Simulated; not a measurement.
# NiO2 monolayer (1T): phonon inputs changed

Aim: a phonon run on NiO2 monolayer (1T) at the usual settings, then tests of other inputs against it.

Calculated with an electronic-structure code; DFT PBEsol, scalar-relativistic, plane waves, PAW; PAW set soft_1.

### 1. The structure

The cell holds 3 atoms: 1 Ni and 2 O. Cell: a = 2.784 Å, b = 2.784 Å, c = 28.308 Å, α = 90.0°, β = 90.0°, γ = 120.0°. It derives from NiO2. Vacuum lies along c.

### 2. Modes at Γ

The cell comes from relaxations at this level that are not shown. The zone centre comes first: it holds the modes that light can see, as far as symmetry allows. The response to a homogeneous field gives the Born charges and the dielectric tensor, and its change with displacement the Raman tensors.

Input file input.yaml:

```yaml
crystal:
  lattice:
    - [2.783506459, 0.0, 0.0]
    - [-1.3917532295, 2.4105873051, 0.0]
    - [0.0, 0.0, 28.308]
  atoms:
    - { symbol: Ni, position: [0.0, 0.0, 0.3532570298] }
    - { symbol: O, position: [0.3333333333, 0.6666666667, 0.3862285561] }
    - { symbol: O, position: [0.6666666667, 0.3333333333, 0.3202855036] }
  periodic: [true, true, false]
kpoints:
  mp_grid: { grid: [12, 12, 1] }
hamiltonian:
  xc: pbesol
  pseudopotentials: { kind: paw, paw: { folder: soft_1 }, xc_functional: pbe }
scf:
  occupations: { method: fixed }
output:
  eigenvalues: true
phonons:
  method: dfpt
  dielectric: true
  raman: true
```

Started as:

```
$ dft run input.yaml --threads 8 --pin off --max-ram 16384MiB --backend cpu --events-out ev --progress --plain --runs-dir out
```

Numbers of over 12 decimals in the logs are rounded to 6 here.

Output:

```text
Warning: phonons.dielectric: true without phonons.rigid_motions: the static dielectric tensor ε⁰ will be withheld (ε∞, Z* and the rows of modes are given); for a crystal or a slab, whose only rigid motions are the translations, set phonons.rigid_motions: translations
Warning: crystal.symmetry: narrowed to the stabiliser of the run's FFT grids — unitary ops 12 → 6. A phonons.method: dfpt run fills in the rows of the dynamical matrix that it does not solve by its symmetry operations, which is exact only for operations that map its FFT grids onto themselves: filled in by any other, the frequencies could depend on the order in which like atoms are typed, or, by more than the grids' own error, on where the crystal sits among the grids' points. Excluded: 6 operations. The run can therefore solve more perturbations, solve them on more k-points, or both, and cost more. [rest of the remark cut]
Engine: dft, aarch64-unknown-linux-gnu
Pseudopotentials: kind: paw
Pseudopotential: Ni, paw, valence charge 18, recommended cutoff 420 eV (normal), soft_1/Ni.paw
Pseudopotential: O, paw, valence charge 6, recommended cutoff 420 eV (normal), soft_1/O.paw
Functional definition: PBEsol
  exchange = pbesol_x
  correlation = pbesol_c
Crystal: 3 atoms, lattice volume = 189.943 Å³
Basis set: ecut = 420 eV, 3755 PW (Γ), exchange–correlation on 40×40×384 points (8 copies of the dense FFT grid, shifted against one another)
Bands: 19, of which v1, the nominal top of the filled ones, is band 15 counted from 1 (14 counted from 0)
Symmetry: 12 space group operations
k-points: 43 of 144 (irreducible under 2 space group operations, time reversal used)
Non-local potential: Ni, projectors of the file, l = 0: 3, l = 1: 2, l = 2: 3, l = 3: 1
Non-local potential: O, projectors of the file, l = 0: 2, l = 1: 2, l = 2: 1
PAW form: soft (Blöchl's): semilocal exchange-correlation on the pseudo side does not see the compensation charge
PAW frozen core: Ni, regenerated for the run's functional, and the local potential with it (the file was generated under x = pbe(κ = 0.804, μ = 0.219515), c = pbe(β = 0.066725))
PAW frozen core: O, regenerated for the run's functional, and the local potential with it (the file was generated under x = pbe(κ = 0.804, μ = 0.219515), c = pbe(β = 0.066725))
PAW one-centre angular grid: Ni, 590 points (default); XC on 64 Gauss nodes
PAW one-centre angular grid: O, 110 points (default); XC on 64 Gauss nodes
Initial density: superposition of atomic densities (neutral atoms: chi_scale 0, normalization atom)
Initial wavefunctions: pseudopotential atomic-orbital guess
Functional: x = pbesol(κ = 0.804, μ = 0.123457), c = pbesol(β = 0.046)
SCF iter   1: F=—  HF=-6925.277097 eV  |F-HF|=—  |Δ(HF+E_count)|=         —  Δρ=8.93e-2  dr2=1.06e1  ethr=3.10e-3  ⟨swp⟩=6.4  Hψ=4286  notcnv=0  defer=86
preconditioner: auto → Resta (q_TF=auto, 2.006 Å⁻¹)  ε∞=2.0  [insulator: Δε(μ)=1.416 eV  Ē_g=12.635 eV  n_scr=18 (ndim 8)  ℏωp=12.6 eV  f_vac=0.822  ε∞_Penn≈2.0  vacuum switching on, ρ_ref=1.2e-2 e/Å³]
SCF iter   2: F=—  HF=-6930.239531 eV  |F-HF|=—  |Δ(HF+E_count)|=    4.96e0  Δρ=1.89e-1  dr2=4.79e1  ethr=3.10e-3  ⟨swp⟩=5.3  Hψ=2888  notcnv=0  defer=86  recentre
SCF iter   3: F=—  HF=-6924.003266 eV  |F-HF|=—  |Δ(HF+E_count)|=    6.24e0  Δρ=3.13e-2  dr2=1.01e0  ethr=3.10e-3  ⟨swp⟩=4.9  Hψ=2612  notcnv=0  defer=86
SCF iter   4: F=—  HF=-6923.841424 eV  |F-HF|=—  |Δ(HF+E_count)|=   1.62e-1  Δρ=5.72e-3  dr2=2.46e-2  ethr=3.10e-3  ⟨swp⟩=2.5  Hψ=1396  notcnv=0  defer=86
SCF iter   5: F=—  HF=-6923.842126 eV  |F-HF|=—  |Δ(HF+E_count)|=   7.02e-4  Δρ=2.80e-3  dr2=9.86e-3  ethr=8.19e-5  ⟨swp⟩=3.1  Hψ=2033  notcnv=0  defer=86
SCF iter   6: F=—  HF=-6923.841602 eV  |F-HF|=—  |Δ(HF+E_count)|=   5.24e-4  Δρ=5.74e-4  dr2=4.52e-4  ethr=3.29e-5  ⟨swp⟩=3.1  Hψ=1446  notcnv=0  defer=86
SCF iter   7: F=—  HF=-6923.841694 eV  |F-HF|=—  |Δ(HF+E_count)|=   9.15e-5  Δρ=1.77e-4  dr2=3.17e-5  ethr=1.51e-6  ⟨swp⟩=3.3  Hψ=1779  notcnv=0  defer=86
SCF iter   8: F=—  HF=-6923.841721 eV  |F-HF|=—  |Δ(HF+E_count)|=   2.72e-5  Δρ=5.43e-5  dr2=4.06e-6  ethr=1.06e-7  ⟨swp⟩=3.1  Hψ=1643  notcnv=0  defer=86
SCF iter   9: F=—  HF=-6923.841724 eV  |F-HF|=—  |Δ(HF+E_count)|=   2.86e-6  Δρ=3.29e-5  dr2=1.48e-6  ethr=1.35e-8  ⟨swp⟩=2.0  Hψ=1254  notcnv=0  defer=86
SCF iter  10: F=—  HF=-6923.841797 eV  |F-HF|=—  |Δ(HF+E_count)|=   7.32e-5  Δρ=2.96e-6  dr2=9.35e-9  ethr=4.93e-9  ⟨swp⟩=2.3  Hψ=1319  notcnv=0  defer=86
[...]
SCF iter  12: F=—  HF=-6923.841797 eV  |F-HF|=—  |Δ(HF+E_count)|=  2.41e-10  Δρ=2.67e-7  dr2=1.05e-10  ethr=3.43e-12  ⟨swp⟩=2.8  Hψ=1506  notcnv=0  defer=86
SCF iter  13: F=-6923.841797 eV  HF=-6923.841797 eV  |F-HF|=4.64e-11  |Δ(HF+E_count)|=  4.91e-11  Δρ=7.91e-8  dr2=7.94e-12  ethr=1.00e-12  ⟨swp⟩=21.0  Hψ=7837  notcnv=0
SCF 1 converged in 13 iterations: F = -6923.841797 eV  dr2 = 7.94e-12
  greatest PAW one-centre occupation: 1.000 electrons in one spin orbital (limit 2), on the Ni atom at site 0 (counted from 0), in its partial waves of l = 0
DFPT response loops at Γ: preconditioner auto → none (the input reference at scf.mixing.eps_inf says where Resta's filter doesn't serve); β = 0.50; Broyden in place of MSR1
── the response to a field inside a basis, on 18×18×2 k-points: an SCF that follows is theirs, and a resumed run solves both again ──
Bands: 16, of which v1, the nominal top of the filled ones, is band 15 counted from 1 (14 counted from 0)
k-points: 171 of 648 (irreducible under 2 space group operations, time reversal used)
Initial density: handed on by an earlier stage of this run
Initial wavefunctions: pseudopotential atomic-orbital guess (no wavefunctions were taken with the density)
Eigensolver: Dense (171 Hₖ)
SCF iter   1: F=—  HF=-6923.834210 eV  |F-HF|=—  |Δ(HF+E_count)|=         —  Δρ=1.92e-4  dr2=1.77e-5  ethr=1.00e-1
preconditioner: auto → Resta (q_TF=auto, 2.006 Å⁻¹)  ε∞=4.0  [insulator: Δε(μ)=1.296 eV  Ē_g=7.320 eV  n_scr=18 (ndim 8)  ℏωp=12.6 eV  f_vac=0.832  ε∞_Penn≈4.0  vacuum switching on, ρ_ref=3.9e-3 e/Å³]
SCF iter   2: F=—  HF=-6923.834216 eV  |F-HF|=—  |Δ(HF+E_count)|=   6.19e-6  Δρ=2.30e-4  dr2=5.91e-5  ethr=5.91e-8
SCF iter   3: F=—  HF=-6923.834248 eV  |F-HF|=—  |Δ(HF+E_count)|=   3.21e-5  Δρ=4.74e-4  dr2=3.02e-4  ethr=5.91e-8  recentre
SCF iter   4: F=—  HF=-6923.834213 eV  |F-HF|=—  |Δ(HF+E_count)|=   3.51e-5  Δρ=1.07e-5  dr2=1.99e-7  ethr=5.91e-8
SCF iter   5: F=—  HF=-6923.834213 eV  |F-HF|=—  |Δ(HF+E_count)|=   5.12e-8  Δρ=8.77e-6  dr2=1.25e-7  ethr=6.65e-10
SCF iter   6: F=—  HF=-6923.834213 eV  |F-HF|=—  |Δ(HF+E_count)|=   2.85e-9  Δρ=1.70e-6  dr2=3.73e-9  ethr=4.18e-10
SCF iter   7: F=—  HF=-6923.834213 eV  |F-HF|=—  |Δ(HF+E_count)|=   5.08e-9  Δρ=2.60e-7  dr2=2.08e-10  ethr=1.24e-11
SCF iter   8: F=-6923.834213 eV  HF=-6923.834213 eV  |F-HF|=5.18e-11  |Δ(HF+E_count)|=   1.20e-9  Δρ=2.01e-7  dr2=6.23e-11  ethr=1.00e-12
SCF 1 converged in 8 iterations: F = -6923.834213 eV  dr2 = 6.23e-11
DFPT response loops at Γ: mixed as the last ones told, above
DFPT response loops at Γ: mixed as the last ones told, above
SCF converged after 13 iterations
Free energy (F): -6923.841797 eV
Harris-Foulkes:  -6923.841797 eV  (|F-HF|=4.64e-11)
Internal energy: -6923.841797 eV  (E = F + TS)
E sigma→0 (E₀):  -6923.841797 eV
Fermi energy:    -8.053326 eV
--- Per-component energies (eV) ---
  E_band       = -960.227518
  E_kinetic    = 668.380149
  E_local      = -79666.090907  (includes V_loc(G=0)·N_el)
  E_nonlocal   = -14.199734
  E_hartree    = 39519.090676
  E_xc         = -252.409617
  E_vxc        = -325.219562  (∫ρ·V_xc dr)
  E_paw        = -1923.521477  (= ΣΔE_a)
  E_vpaw       = -661.280637  (= ΣTr[D̂ρ^β])
  E_aug_tail   = 0.002203  (compensation charges beyond the density's cutoff)
  E_ewald      = 34744.639044
  E_core_change = 0.267865  (= ΣΔE_core)
  E_smearing   = -0.000000  (= −TS)
  E_closure    = -0.000000  (closes the sum)
  Σ components = -6923.841797   (vs F -6923.841797, Δ=0.00e0)
--- Band table (eV; the first three rows and the last of 43) ---
  k-point 0: bands = [... 11 lower, -9.3853, -9.0460, -9.0460, -8.1248, -5.5946, -5.5946, -0.6929, -0.2641]
  k-point 1: bands = [... 11 lower, -9.2445, -9.1409, -8.8936, -8.0646, -5.8370, -5.6515, -0.4655, -0.0923]
  k-point 2: bands = [... 11 lower, -9.3367, -8.8412, -8.7102, -8.0736, -6.3868, -5.7686, 0.1526, 0.4146]
  k-point 42: bands = [... 11 lower, -10.1451, -9.4873, -9.0527, -8.3576, -6.3991, -6.3248, 4.0787, 4.1435]
--- Phonons (Γ-DFPT): 6 representative perturbations + reference, on 43 of 144 k-points (Σ response iterations 32) ---
  ASR residual: 1.496e-4 → 0.000e0 eV/Å²; symmetrization residual: 3.635e-6 eV/Å²
  The last average, over the group as it would stand without the narrowing to the FFT grids, took up to 9.902e-7 eV/Å² of the zone centre's force constants
  ASR residual per site (eV/Å²): 1.50e-4 8.30e-6 4.72e-6
  Γ frequencies (cm⁻¹): 0.00 0.00 0.00 496.66 496.66 571.47 578.94 578.94 659.35
  ε∞ (high-frequency dielectric tensor):
        3.187464    -0.000000     0.000000
       -0.000000     3.187464     0.000000
        0.000000     0.000000     1.107265
  α∞ (the layer's polarisability for a field applied outside it; Å, Gaussian; ε∞ is over the cell's 28.308 Å):
        4.927654    -0.000000     0.000000
       -0.000000     4.927654     0.000000
        0.000000     0.000000     0.241634
  ε⁰ (static dielectric tensor): not given — the deck does not say what the cell's rigid motions are, and on a molecule in a box or a wire the rigid rotations would enter the sum over the modes at Γ. For a crystal or a slab, whose only rigid motions are the translations, set phonons.rigid_motions: translations.
  Born effective charges Z* (e; rows j = field, columns β = displacement):
    site 0:
         3.68580    0.00000    0.00000
         0.00000    3.68580    0.00000
         0.00000    0.00000    0.19038
    site 1:
        -1.84290   -0.00000    0.00000
        -0.00000   -1.84290   -0.00000
        -0.00000   -0.00000   -0.09519
    site 2:
        -1.84290   -0.00000   -0.00000
        -0.00000   -1.84290   -0.00000
        -0.00000   -0.00000   -0.09519
  Z* charge neutrality: 9.392e-4 e pre-enforcement
  solved inside a basis spanned on kpoints, on 18×18×2 k-points: ε∞ is read to err by 9.2e-3, Z* by 2.2e-2 e (field_mesh: kpoints solves on kpoints); Z* is corrected for what the basis lacks
  Raman tensors (in the event stream and the table raman_tensors.tsv): an entry may err by 1.1e-1 Å², one of the second-order susceptibility by 1.8e-19 pm/V (basis, points and sum rule); their sum over the sites missed zero by 8.882e-16 Å² ahead of its enforcement
  optical modes at Γ without the LO–TO term, one row a degenerate level:
      ω (cm⁻¹)  modes    IR ((D/Å)²/amu)  static Raman (Å⁴/amu)  depolarisation
        496.66      2             0.0000               330.3784           0.750
        571.47      1             0.0000               103.0898           0.099
        578.94      2            30.2698                 0.0000               —
        659.35      1             0.0404                 0.0000               —
```

Elapsed: 3 min, on 8 threads of Arm Neoverse V2, shared host; peak memory 2.9 GiB.

Reading the cycles: dr2 is the Hartree energy of the density residual (eV), the measure of convergence; HF is the Harris–Foulkes estimate of the energy, which meets the free energy F at convergence.

This run has no spin polarisation, although Ni can carry a moment.

This step gave:

```
gap on the k-mesh                                       : 1.303 eV
sum-rule residual before enforcement                    : 1.50e-4 eV/Å²
miss of the charge sum rule                             : 9.39e-4 e
estimated error of the dielectric tensor                : 0.009178
estimated error of the Born charges                     : 0.02188 e
point group                                             : -3m
area per atom                                           : 2.237 Å²
highest optical mode at the zone centre (no LO-TO term) : 659.4 cm⁻¹
lowest optical zone-centre mode                         : 496.7 cm⁻¹
largest Born charge (third of the trace)                : 2.521 e
```

Without the LO-TO term. Patterns of degenerate modes are one choice out of their space. Modes at Γ, with each element's share of the kinetic energy:

```
mode  frequency (cm⁻¹)  symmetry  Ni %  O %
   1               0.0  acoustic    65   35
   2               0.0  acoustic    65   35
   3               0.0  acoustic    65   35
   4             496.7        Eg     0  100
   5             496.7        Eg     0  100
   6             571.5       A1g     0  100
   7             578.9        Eu    35   65
   8             578.9        Eu    35   65
   9             659.4       A2u    35   65
```

Displacements in mode 4 (496.7 cm⁻¹), the largest set to 1:
```
Ni1  0.00  0.00  0.00
O2  -0.29 -1.00  0.00
O3   0.29  1.00  0.00
```

Displacements in mode 9 (659.4 cm⁻¹), the largest set to 1:
```
Ni1  0.00  0.00  0.55
O2   0.00  0.00 -1.00
O3   0.00  0.00 -1.00
```

Before it was imposed, the acoustic sum rule was missed by 1.5e-4 eV/Å² and the charge sum rule by 9.4e-4 e. Small misses are needed for a sound result but don't prove that mesh and cutoff are converged. The lowest optical mode is real, 497 cm⁻¹.

### 3. Response at finite wavevector

Stability and thermal properties need the whole zone. Linear response on a 6×6×1 q mesh gives force constants as far as a supercell of that size would, and the tensors from the zone-centre run are typed in so that the long-range dipole term is interpolated apart.

input.yaml, the sections that differ from step 2:

```yaml
phonons:
  method: dfpt
  qmesh: [6, 6, 1]
  temperatures: { t_max: 1000, t_step: 50 }
  qpath:
    path:
      - [0.0, 0.0, 0.0]
      - [0.5, 0.0, 0.0]
      - [0.33333333, 0.33333333, 0.0]
      - [0.0, 0.0, 0.0]
    npoints: 10
  isolated: true
  non_analytic_term:
    high_frequency_dielectric_tensor: [[3.1875, 0.0, 0.0], [0.0, 3.1875, 0.0], [0.0, 0.0, 1.1073]]
    born_effective_charges:
      - { species: Ni, tensor: [[3.6858, 0.0, 0.0], [0.0, 3.6858, 0.0], [0.0, 0.0, 0.1904]] }
      - { species: O, tensor: [[-1.8429, 0.0, 0.0], [0.0, -1.8429, 0.0], [0.0, 0.0, -0.0952]] }
      - { species: O, tensor: [[-1.8429, 0.0, 0.0], [0.0, -1.8429, 0.0], [0.0, 0.0, -0.0952]] }
    source: "zone-centre run at this cell"
# crystal, kpoints, hamiltonian, scf, output: as in step 2
```

Output:

```text
Warning: phonons: the dynamical matrix that this run interpolates holds no multipole term above the dipole-dipole one, and a site of this crystal is no centre of inversion, so its interpolated transverse optical and acoustic branches and sound speeds can stay off near Gamma, and the density of states and the thermodynamics with them. What a run solves at a wave vector of phonons.qpoints, Gamma apart, where the deck admits one, is free of this, and under fd what a larger phonons.supercell samples
[...]
Crystal: 3 atoms, lattice volume = 189.943 Å³
Basis set: ecut = 420 eV, 3755 PW (Γ), exchange–correlation on 40×40×384 points (8 copies of the dense FFT grid, shifted against one another)
Bands: 19, of which v1, the nominal top of the filled ones, is band 15 counted from 1 (14 counted from 0)
Symmetry: 12 space group operations
k-points: 19 of 144 (irreducible under 6 space group operations, time reversal used)
[...]
SCF iter   1: F=—  HF=-6925.276600 eV  |F-HF|=—  |Δ(HF+E_count)|=         —  Δρ=8.93e-2  dr2=1.06e1  ethr=3.10e-3  ⟨swp⟩=6.4  Hψ=1885  notcnv=0  defer=38
[...]
SCF iter  13: F=-6923.841797 eV  HF=-6923.841797 eV  |F-HF|=5.73e-11  |Δ(HF+E_count)|=  2.64e-11  Δρ=7.63e-8  dr2=8.63e-12  ethr=1.00e-12  ⟨swp⟩=20.4  Hψ=3301  notcnv=0
SCF 1 converged in 13 iterations: F = -6923.841797 eV  dr2 = 8.63e-12
[...]
NSCF: frozen V_eff on 19 k-points
[...]
DFPT response loops at q = (0, 0, 0) (fractional): preconditioner auto → none (the input reference at scf.mixing.eps_inf says where Resta's filter doesn't serve); β = 0.50; Broyden in place of MSR1
[...]
SCF converged after 13 iterations
Free energy (F): -6923.841797 eV
[...]
Internal energy: -6923.841797 eV  (E = F + TS)
E sigma→0 (E₀):  -6923.841797 eV
Fermi energy:    -8.053326 eV
[...]
--- Band table (eV; the first three rows and the last of 19) ---
  k-point 0: bands = [... 11 lower, -9.3853, -9.0460, -9.0460, -8.1248, -5.5946, -5.5946, -0.6929, -0.2641]
  k-point 1: bands = [... 11 lower, -9.2445, -9.1409, -8.8936, -8.0646, -5.8370, -5.6515, -0.4655, -0.0923]
  k-point 2: bands = [... 11 lower, -9.3367, -8.8412, -8.7102, -8.0736, -6.3868, -5.7686, 0.1526, 0.4146]
  k-point 18: bands = [... 11 lower, -10.8443, -9.7453, -8.6794, -8.6794, -6.3877, -6.3877, 6.5023, 6.6225]
--- Phonons (Γ-DFPT): 6 representative perturbations + reference (Σ response iterations 34) ---
  ASR residual: 1.376e-4 → 0.000e0 eV/Å²; symmetrization residual: 4.358e-6 eV/Å²
[...]
ASR residual per site (eV/Å²): 1.38e-4 5.17e-5 5.06e-5
  Γ frequencies (cm⁻¹): 0.00 0.00 0.00 496.66 496.66 571.47 578.94 578.94 659.35
--- Phonons (arbitrary-q DFPT): 7 irreducible q on the 6×6×1 mesh ---
  q = [0.0000, 0.0000, 0.0000] (star 1, of the zone-centre solve; hermiticity 2.63e-7, symmetrization 7.94e-13, taken by the last average 3.41e-8): -0.00 -0.00 0.00 496.66 496.66 571.47 578.94 578.94 659.35
  q = [0.0000, 0.1667, 0.0000] (star 6, 9 solved perturbations on 78 of 144 k-point pairs; hermiticity 4.06e-7, symmetrization 2.04e-11, taken by the last average 3.73e-8): 51.63 118.30 186.53 508.82 522.39 569.82 578.11 615.95 642.33
[...]
q = [0.1667, 0.1667, 0.0000] (star 6, 6 solved perturbations in 666 linear systems a pass and spin channel, the states on 144 of 144 k-point pairs; hermiticity 7.54e-8, symmetrization 5.26e-11, taken by the last average 6.42e-8): 125.11 216.90 303.41 531.43 531.66 553.23 587.24 594.06 622.80
[...]
sum rule: each row above includes the acoustic sum rule's correction from the zone centre's row sums; it moved no ω² by more than (0.94 cm⁻¹)²
  mesh force constants: q→R imaginary residual 1.28e-18; ASR residual 1.376e-4 → 0.000e0 eV/Å²; symmetrization residual 2.842e-14 eV/Å²
  interpolated dispersion: 31 rows × 9 modes
  density of states and harmonic sums: on the 30×30×1 q-mesh, interpolated from the force constants of a 6×6×1 supercell (with the dipole–dipole term of supplied tensors)
  largest difference from the sums on the solved wave vectors: F 2.53e-2 eV, S 3.22e-5 and C_V 6.87e-6 eV/K
  zero-point energy: 0.255699 eV/cell   skipped modes (ω ≤ 0): 3   left out of the sums: 3.70e-4 of the cell's modes: C_V's classical limit lies that fraction below 3 k_B per atom; for a crystal, a wire or a layer, F and S can be off by more, and a phonons.interpolated_qmesh denser along its periods is the remedy for the sampling
```

Run time: 3.1 min. Hardware: 8 threads; peak memory 1.6 GiB; 24 min of CPU time.

This step gave:

- sum-rule residual before enforcement: 1.38e-4 eV/Å²
- lowest frequency on the path: 0 cm⁻¹
- highest frequency on the path or at a solved wavevector: 659.4 cm⁻¹
- mean frequency: 458.4 cm⁻¹
- lowest mode on the q mesh (acoustic modes at Γ apart): 51.63 cm⁻¹
- zero-point energy per atom: 85.23 meV
- heat capacity at 300 K: 16.64 J/(mol atoms K)
- vibrational entropy at 300 K: 13.13 J/(mol atoms K)

Frequencies (cm⁻¹) solved at each irreducible wavevector; negative means imaginary. Frequencies by wavevector, by row:

```
q in reciprocal lattice units  star  mode 1  mode 2  mode 3  mode 4  mode 5  mode 6  mode 7  mode 8  mode 9
                        0 0 0     1       0       0       0   496.7   496.7   571.5   578.9   578.9   659.4
                   0 0.1667 0     6    51.6   118.3   186.5   508.8   522.4   569.8   578.1     616   642.3
                   0 0.3333 0     6   163.8     234   348.7     505   523.3   562.2   565.2   595.8   635.3
                     0 -0.5 0     3   238.9   301.5   443.9   455.6   468.8   570.8   579.2   585.8   630.1
              0.1667 0.1667 0     6   125.1   216.9   303.4   531.4   531.7   553.2   587.2   594.1   622.8
              0.1667 0.3333 0    12     216   320.2     412   484.3   504.8   564.6   584.2   595.6   608.2
              0.3333 0.3333 0     2   239.3   403.1   403.1   498.7   498.7   537.2   594.9   594.9   597.3
```

Symmetry leaves 7 wavevectors to solve. The lowest mode among them, the acoustic zeros apart, lies at q = (0, 0.167, 0) and is real, 51.6 cm⁻¹.

(Continued in part 2 of 2.)

[Logs are printed without paths, hosts, clocks, repeated set-up lines and the standing remarks that a program may print on its own settings, such as how far it seeks lower states.]

[Hosts, paths, dates, database ids (printed as entryN), source tags and the programs' standing remarks are cut or masked in the printed files.]
